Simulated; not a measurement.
# SnO2 (Cassiterite, P4_2/mnm): zone-centre modes under pressure, part 2 of 4

Aim: how do the optical modes of SnO2 (Cassiterite, P4_2/mnm) move with volume?

DFT LDA, scalar-relativistic, plane waves, PAW; PAW set soft_1.

So far. Step 3 (Tight relaxation): The largest force component left is 0.037 meV/Å and the pressure is 0.000 GPa, within the tolerances set. The cell now holds 11.84 Å³/atom.

## 4. Zone-centre response at rest

The modes at rest are the reference of the series, and the response to a field gives the dielectric tensor and the Born charges.

input.yaml

```yaml
crystal:
  lattice:
    - [4.7201877157, 0.0, 0.0]
    - [0.0, 4.7201877157, 0.0]
    - [0.0, 0.0, 3.1887662489]
  atoms:
    - { symbol: O, position: [0.3060749334, 0.3060749334, 0.0] }
    - { symbol: O, position: [0.1939250666, 0.8060749334, 0.5] }
    - { symbol: O, position: [0.6939250666, 0.6939250666, 0.0] }
    - { symbol: O, position: [0.8060749334, 0.1939250666, 0.5] }
    - { symbol: Sn, position: [0.0, 0.0, 0.0] }
    - { symbol: Sn, position: [0.5, 0.5, 0.5] }
kpoints:
  mp_grid: { grid: [12, 12, 12] }
hamiltonian:
  xc: lda
  pseudopotentials: { kind: paw, paw: { folder: soft_1 }, xc_functional: pbe }
scf:
  occupations: { method: fixed }
output:
  eigenvalues: true
phonons:
  method: dfpt
  dielectric: true
  rigid_motions: translations
  raman: true
```

Launch:

```sh
$ dft run input.yaml --threads 8 --pin off --max-ram 16384MiB --backend cpu --events-out ev --progress --plain --runs-dir out
```

Numbers of over 12 decimals in the logs are rounded to 6 here.

The program printed:

```text
[...]
Crystal: 6 atoms, lattice volume = 71.046 Å³
Basis set: ecut = 420 eV, 1411 PW (Γ), exchange–correlation on 64×64×48 points (8 copies of the dense FFT grid, shifted against one another)
Bands: 32, of which v1, the nominal top of the filled ones, is band 26 counted from 1 (25 counted from 0)
Symmetry: 16 space group operations
k-points: 868 of 1728 (irreducible under 1 space group operation, time reversal used)
[...]
SCF iter   1: F=—  HF=-13981.270462 eV  |F-HF|=—  |Δ(HF+E_count)|=         —  Δρ=6.98e-2  dr2=2.63e0  ethr=3.10e-3  ⟨swp⟩=4.1  Hψ=106196  notcnv=0  defer=3458
[...]
SCF iter   9: F=-13980.541805 eV  HF=-13980.541805 eV  |F-HF|=2.36e-11  |Δ(HF+E_count)|=  3.20e-10  Δρ=3.32e-7  dr2=6.33e-11  ethr=1.00e-12  ⟨swp⟩=12.8  Hψ=205878  notcnv=0
SCF 1 converged in 9 iterations: F = -13980.541805 eV  dr2 = 6.33e-11
[...]
DFPT response loops at Γ: preconditioner auto → Resta (q_TF=auto, 2.590 Å⁻¹)  ε∞=7.1 (no band partly filled); β = 1.00, the filter's whole step (`scf.mixing.beta` (0.50) is not read by the response loops at its default; to damp them type it under 1.00, their step now; it binds the ground state too); Broyden in place of MSR1
── the response to a field inside a basis, on 12×12×12 k-points: an SCF that follows is theirs, and a resumed run solves both again ──
Bands: 27, of which v1, the nominal top of the filled ones, is band 26 counted from 1 (25 counted from 0)
k-points: 126
[...]
Eigensolver: Dense (126 Hₖ)
SCF iter   1: F=—  HF=-13980.443786 eV  |F-HF|=—  |Δ(HF+E_count)|=         —  Δρ=4.38e-4  dr2=3.47e-5  ethr=1.00e-1
[...]
SCF iter   7: F=-13980.443780 eV  HF=-13980.443780 eV  |F-HF|=3.64e-12  |Δ(HF+E_count)|=  7.28e-12  Δρ=8.47e-8  dr2=4.42e-12  ethr=1.00e-12
SCF 1 converged in 7 iterations: F = -13980.443780 eV  dr2 = 4.42e-12
[...]
SCF converged after 9 iterations
Free energy (F): -13980.541805 eV
[...]
Internal energy: -13980.541805 eV  (E = F + TS)
E sigma→0 (E₀):  -13980.541805 eV
Fermi energy:    9.303262 eV
[...]
--- Band table (eV; the first three rows and the last of 868) ---
  k-point 0: bands = [... 22 lower, 8.0374, 8.5020, 8.5020, 9.3033, 10.4874, 15.2735, 15.4131, 15.4131, ... 2 higher]
  k-point 1: bands = [... 22 lower, 7.7446, 8.5340, 8.5340, 9.2419, 10.9741, 15.4288, 15.7205, 15.7205, ... 2 higher]
  k-point 2: bands = [... 22 lower, 7.1315, 8.5216, 8.5216, 9.0627, 11.9745, 15.7825, 16.5050, 16.5050, ... 2 higher]
  k-point 867: bands = [... 22 lower, 8.3184, 8.3184, 8.4583, 8.4583, 14.0331, 14.0331, 17.9766, 17.9766, ... 2 higher]
--- Phonons (Γ-DFPT): 4 representative perturbations + reference, on 868 of 1728 k-points (Σ response iterations 13) ---
  k mesh reduced under 1 symmetry operation, with k and −k counted as one. Each operation leaves every solved perturbation unchanged. A smaller set is not considered because the run solves the response to a homogeneous field
  ASR residual: 1.608e-4 → 0.000e0 eV/Å²; symmetrization residual: 2.770e-6 eV/Å²
  ASR residual per site (eV/Å²): 1.61e-4 1.61e-4 1.61e-4 1.61e-4 5.42e-5 5.42e-5
  Γ frequencies (cm⁻¹): 0.00 0.00 0.00 104.01 146.34 224.10 224.10 280.23 280.23 348.93 459.09 465.72 465.72 558.20 595.36 595.36 625.57 754.49
  ε∞ (high-frequency dielectric tensor):
        4.425422     0.000000     0.000000
        0.000000     4.425422     0.000000
        0.000000     0.000000     4.763150
  ε⁰ (static dielectric tensor: ions relaxed, cell fixed):
       13.006674    -0.000000     0.000000
       -0.000000    13.006674    -0.000000
        0.000000    -0.000000    10.115697
  ε⁰ − ε∞ (ionic part):
        8.581252    -0.000000     0.000000
       -0.000000     8.581252    -0.000000
        0.000000    -0.000000     5.352547
  softest optical mode at Γ: 104.01 cm⁻¹; the repairs (sum rule, projections) moved no ω² at Γ by more than (1.94 cm⁻¹)²
  Born effective charges Z* (e; rows j = field, columns β = displacement):
    site 0:
        -2.05927   -0.73030    0.00000
        -0.73030   -2.05927    0.00000
         0.00000    0.00000   -2.26533
    site 1:
        -2.05927    0.73030    0.00000
         0.73030   -2.05927    0.00000
         0.00000    0.00000   -2.26533
    site 2:
        -2.05927   -0.73030    0.00000
        -0.73030   -2.05927    0.00000
         0.00000    0.00000   -2.26533
    site 3:
        -2.05927    0.73030    0.00000
         0.73030   -2.05927    0.00000
         0.00000    0.00000   -2.26533
    site 4:
         4.11853    0.45285    0.00000
         0.45285    4.11853    0.00000
         0.00000    0.00000    4.53065
    site 5:
         4.11853   -0.45285    0.00000
        -0.45285    4.11853    0.00000
         0.00000    0.00000    4.53065
  Z* charge neutrality: 9.637e-3 e pre-enforcement
  solved inside a basis spanned on kpoints, on 12×12×12 k-points transformed towards the longest dipole: ε∞ is read to err by 1.9e-2, Z* by 1.9e-2 e (field_mesh: kpoints solves on kpoints); Z* is corrected for what the basis lacks
  Raman tensors (in the event stream and the table raman_tensors.tsv): an entry may err by 5.1e-3 Å², one of the second-order susceptibility by 1.2e-18 pm/V (basis, points and sum rule); their sum over the sites missed zero by 4.441e-16 Å² ahead of its enforcement
  optical modes at Γ without the LO–TO term, one row a degenerate level:
      ω (cm⁻¹)  modes    IR ((D/Å)²/amu)  static Raman (Å⁴/amu)  depolarisation
        104.01      1             0.0000                 0.0181           0.750
        146.34      1             0.0000                 0.0000               —
        224.10      2            19.4455                 0.0000               —
        280.23      2             4.6730                 0.0000               —
        348.93      1             0.0000                 0.0000               —
        459.09      1            37.5786                 0.0000               —
        465.72      2             0.0000                 2.5284           0.750
        558.20      1             0.0000                 0.0000               —
        595.36      2            44.2995                 0.0000               —
        625.57      1             0.0000                45.7932           0.027
        754.49      1             0.0000                12.9497           0.750
  optical modes at Γ + LO–TO along q̂ = [1.0000, 0.0000, 0.0000]:
      ω (cm⁻¹)  modes    IR ((D/Å)²/amu)  static Raman (Å⁴/amu)  depolarisation
        104.01      1             0.0000                 0.0181           0.750
        146.34      1             0.0000                 0.0000               —
        224.10      1             9.7228                 0.0000               —
        264.32      1             0.3839                 0.0000               —
        280.23      1             2.3365                 0.0000               —
        331.35      1             3.9509                 0.0000               —
        348.93      1             0.0000                 0.0000               —
        459.09      1            37.5786                 0.0000               —
        465.72      2             0.0000                 2.5284           0.750
        558.20      1             0.0000                 0.0000               —
        595.36      1            22.1498                 0.0000               —
        625.57      1             0.0000                45.7932           0.027
        731.85      1            29.8742                 0.0000               —
        754.49      1             0.0000                12.9497           0.750
  optical modes at Γ + LO–TO along q̂ = [0.0000, 1.0000, 0.0000]:
      ω (cm⁻¹)  modes    IR ((D/Å)²/amu)  static Raman (Å⁴/amu)  depolarisation
        104.01      1             0.0000                 0.0181           0.750
        146.34      1             0.0000                 0.0000               —
        224.10      1             9.7228                 0.0000               —
        264.32      1             0.3839                 0.0000               —
        280.23      1             2.3365                 0.0000               —
        331.35      1             3.9509                 0.0000               —
        348.93      1             0.0000                 0.0000               —
        459.09      1            37.5786                 0.0000               —
        465.72      2             0.0000                 2.5284           0.750
        558.20      1             0.0000                 0.0000               —
        595.36      1            22.1498                 0.0000               —
        625.57      1             0.0000                45.7932           0.027
        731.85      1            29.8742                 0.0000               —
        754.49      1             0.0000                12.9497           0.750
  optical modes at Γ + LO–TO along q̂ = [0.0000, 0.0000, 1.0000]:
      ω (cm⁻¹)  modes    IR ((D/Å)²/amu)  static Raman (Å⁴/amu)  depolarisation
        104.01      1             0.0000                 0.0181           0.750
        146.34      1             0.0000                 0.0000               —
        224.10      2            19.4455                 0.0000               —
        280.23      2             4.6730                 0.0000               —
        348.93      1             0.0000                 0.0000               —
        465.72      2             0.0000                 2.5284           0.750
        558.20      1             0.0000                 0.0000               —
        595.36      2            44.2995                 0.0000               —
        625.57      1             0.0000                45.7932           0.027
        669.04      1            37.5786                 0.0000               —
        754.49      1             0.0000                12.9497           0.750
```

Run time: 7.1 min. Hardware: 8 threads of Arm Neoverse V2, shared host; peak memory 7.5 GiB.

Numbers from this step:

```yaml
sum_rule_residual_before_enforcement: 1.61e-4 eV/Å²
miss_of_the_charge_sum_rule: 0.009637 e
estimated_error_of_the_dielectric_tensor: 0.01870
estimated_error_of_the_born_charges: 0.01856 e
point_group: 4/mmm
highest_optical_mode_at_the_zone_centre_no_lo_to_term: 754.5 cm⁻¹
lowest_optical_zone_centre_mode: 104.0 cm⁻¹
mean_high_frequency_dielectric_constant: 4.538
largest_born_charge_third_of_the_trace: 4.256 e
mean_static_dielectric_constant: 12.04
top_of_the_zone_centre_spectrum_with_the_field: 754.5 cm⁻¹
```

Without the LO-TO term. Patterns of degenerate modes are one choice out of their space. Modes at Γ, with each element's share of the kinetic energy:

```
mode  frequency (cm⁻¹)  symmetry  O %  Sn %
   1               0.0  acoustic   21    79
   2               0.0  acoustic   21    79
   3               0.0  acoustic   21    79
   4             104.0       B1g  100     0
   5             146.3       B1u    8    92
   6             224.1        Eu   79    21
   7             224.1        Eu   79    21
   8             280.2        Eu    8    92
   9             280.2        Eu    8    92
  10             348.9       A2g  100     0
  11             459.1       A2u   79    21
  12             465.7        Eg  100     0
  13             465.7        Eg  100     0
  14             558.2       B1u   92     8
  15             595.4        Eu   92     8
  16             595.4        Eu   92     8
  17             625.6       A1g  100     0
  18             754.5       B2g  100     0
```

Displacements in mode 4 (104.0 cm⁻¹), the largest set to 1:
```
O1  -1.00  1.00  0.00
O2   1.00  1.00  0.00
O3   1.00 -1.00  0.00
O4  -1.00 -1.00  0.00
Sn5  0.00  0.00  0.00
Sn6  0.00  0.00  0.00
```

Displacements in mode 17 (625.6 cm⁻¹), the largest set to 1:
```
O1  -1.00 -1.00  0.00
O2   1.00 -1.00  0.00
O3   1.00  1.00  0.00
O4  -1.00  1.00  0.00
Sn5  0.00  0.00  0.00
Sn6  0.00  0.00  0.00
```

Optical modes at the zone centre, without and with the macroscopic field of the longitudinal modes; each column is sorted by frequency, so a row need not hold one and the same mode. Modes with and without the field, by row:

```
rank among optical modes  no field (cm⁻¹)  q along (1, 0, 0) (cm⁻¹)  q along (0, 0, 1) (cm⁻¹)
                       1              104                       104                       104
                       2            146.3                     146.3                     146.3
                       3            224.1                     224.1                     224.1
                       4            224.1                     264.3                     224.1
                       5            280.2                     280.2                     280.2
                       6            280.2                     331.4                     280.2
                       7            348.9                     348.9                     348.9
                       8            459.1                     459.1                     465.7
                       9            465.7                     465.7                     465.7
                      10            465.7                     465.7                     558.2
                      11            558.2                     558.2                     595.4
                      12            595.4                     595.4                     595.4
                      13            595.4                     625.6                     625.6
                      14            625.6                     731.9                       669
                      15            754.5                     754.5                     754.5
```

Born charge (rows field, columns displacement) (e), principal values of the symmetric part by kind of site:

```
atom  atoms with these values    low  middle   high   mean
  O1                        4  -2.79   -2.27  -1.33  -2.13
 Sn5                        2   3.67    4.53   4.57   4.26
```

In full for O1:

```
-2.06 -0.73  0.00
-0.73 -2.06  0.00
 0.00  0.00 -2.27
```

High-frequency dielectric tensor:

```
4.43 0.00 0.00
0.00 4.43 0.00
0.00 0.00 4.76
```

Static dielectric tensor (ions relaxed, fixed cell):

```
13.01  0.00  0.00
 0.00 13.01  0.00
 0.00  0.00 10.12
```

Transverse modes. Lines of the infrared spectrum (strongest = 100):

```
position (cm⁻¹)  label  relative intensity
            104    B1g                 0.0
            146    B1u                 0.0
            224     Eu                  44
            280     Eu                  11
            349    A2g                 0.0
            459    A2u                  85
            466     Eg                 0.0
            558    B1u                 0.0
            595     Eu                 100
            626    A1g                 0.0
            754    B2g                 0.0
```

Activity x (w_L - w)^4 (n + 1)/w, 532 nm, 300 K; the tensors are static ones, while 532 nm light lies above the computed direct gap, where resonance would change the heights; modes without the macroscopic field alone. Raman lines, with heights relative to the strongest:

```
position (cm⁻¹)  label  relative intensity
            104    B1g                 0.7
            146    B1u                 0.0
            224     Eu                 0.0
            280     Eu                 0.0
            349    A2g                 0.0
            459    A2u                 0.0
            466     Eg                 8.2
            558    B1u                 0.0
            595     Eu                 0.0
            626    A1g                 100
            754    B2g                  22
```

Before it was imposed, the acoustic sum rule was missed by 1.6e-4 eV/Å² and the charge sum rule by 0.0096 e. Small misses are needed for a sound result but don't prove that mesh and cutoff are converged. The lowest optical mode is real, 104 cm⁻¹.

## 5. Relaxation of a member: 1.06 times the volume at rest

The cell is set to 1.06 times the volume at rest, and shape and atoms relax at that volume.

input.yaml

```yaml
crystal:
  lattice:
    - [4.8286495771, 0.0, 0.0]
    - [0.0, 4.8286495771, 0.0]
    - [0.0, 0.0, 3.2299493521]
  atoms:
    - { symbol: O, position: [0.306877035, 0.306877035, 0.0] }
    - { symbol: O, position: [0.193122965, 0.806877035, 0.5] }
    - { symbol: O, position: [0.693122965, 0.693122965, 0.0] }
    - { symbol: O, position: [0.806877035, 0.193122965, 0.5] }
    - { symbol: Sn, position: [0.0, 0.0, 0.0] }
    - { symbol: Sn, position: [0.5, 0.5, 0.5] }
kpoints:
  mp_grid: { grid: [12, 12, 12] }
hamiltonian:
  xc: lda
  pseudopotentials: { kind: paw, paw: { folder: soft_1 }, xc_functional: pbe }
scf:
  occupations: { method: gaussian, width: 0.02 }
output:
  forces: true
  stress: true
  eigenvalues: true
relax:
  adjacent_minimum: "off"
  f_tol: 0.001
  max_steps: 60
  cell: { stress_tol: 0.01, fix: [volume] }
```

The program printed:

```text
[...]
Crystal: 6 atoms, lattice volume = 75.309 Å³
Basis set: ecut = 420 eV, 1479 PW (Γ)
Bands: 32, of which v1, the nominal top of the filled ones, is band 26 counted from 1 (25 counted from 0)
Symmetry: 16 space group operations
[...]
k-points: 196 of 1728
[...]
cell:  # Å, volume = 75.3090 Å³
    - [4.837376, 0, 0.0]
    - [0, 4.837376, 0.0]
    - [0.0, 0.0, 3.218306]
  atoms:
    - { symbol: O, position: [0.307407, 0.307407, 0.0] }
    - { symbol: O, position: [0.192593, 0.807407, 0.5] }
    - { symbol: O, position: [0.692593, 0.692593, 0.0] }
    - { symbol: O, position: [0.807407, 0.192593, 0.5] }
    - { symbol: Sn, position: [0, 0, 0.0] }
    - { symbol: Sn, position: [0.500000, 0.500000, 0.5] }
[key lines of the parts left out:]
SCF converged after 5 iterations
Free energy (F): -13980.398336 eV
Fermi energy:    8.734044 eV
P = ⅓ Tr σ = -10.1139 GPa (-101.139 kbar)
```

Elapsed: 21 s, on 8 threads; peak memory 0.69 GiB.

Step by step:

```
step  energy less that of the first step (eV)  largest force component (eV/Å)  pressure (GPa)  volume (Å³)
   1                                   0.0000                          0.0505          -10.45        75.31
   2                                  -0.0009                          0.0407          -10.30        75.31
   3                                  -0.0013                          0.0164          -10.10        75.31
   4                                  -0.0014                          0.0003          -10.13        75.31
   5                                  -0.0014                          0.0001          -10.13        75.31
  6*                                  -0.0015                          0.0000          -10.13        75.31
   7                                  -0.0015                          0.0000          -10.11        75.31
  8*                                  -0.0015                          0.0000          -10.11        75.31
```

Relaxation steps marked * repeat the geometry before them on a plane-wave basis chosen anew for their cell, so energy and pressure can jump there.

The run keeps the 16 symmetry operations that it works with, so distortions that break them were not tested.

```
conventional cell, symmetrised  before  after  change
                         a (Å)   4.829  4.837  +0.2 %
                         b (Å)   4.829  4.837  +0.2 %
                         c (Å)   3.230  3.218  -0.4 %
              volume (Å³/atom)   12.55  12.55  +0.0 %
```

The relaxed structure:

```xyz
6
Lattice="4.8374 0.0000 0.0000 0.0000 4.8374 0.0000 0.0000 0.0000 3.2183" Properties=species:S:1:pos:R:3 pbc="T T T"
O     1.4870    1.4870    0.0000
O     0.9316    3.9057    1.6092
O     3.3503    3.3503    0.0000
O     3.9057    0.9316    1.6092
Sn    0.0000    0.0000    0.0000
Sn    2.4187    2.4187    1.6092
```

Numbers from this step:

* pressure: -10.11 GPa
* gap on the k-mesh: 0.6100 eV
* volume per atom: 12.55 Å³

The largest force component left is 0.0055 meV/Å, at a pressure of -10.11 GPa.

(Part 2 of 4 ends here.)

[Logs are printed without paths, hosts, clocks, repeated set-up lines and the standing remarks that a program may print on its own settings, such as how far it seeks lower states.]

[Hosts, paths, dates, database ids (printed as entryN), source tags and the programs' standing remarks are cut or masked in the printed files.]
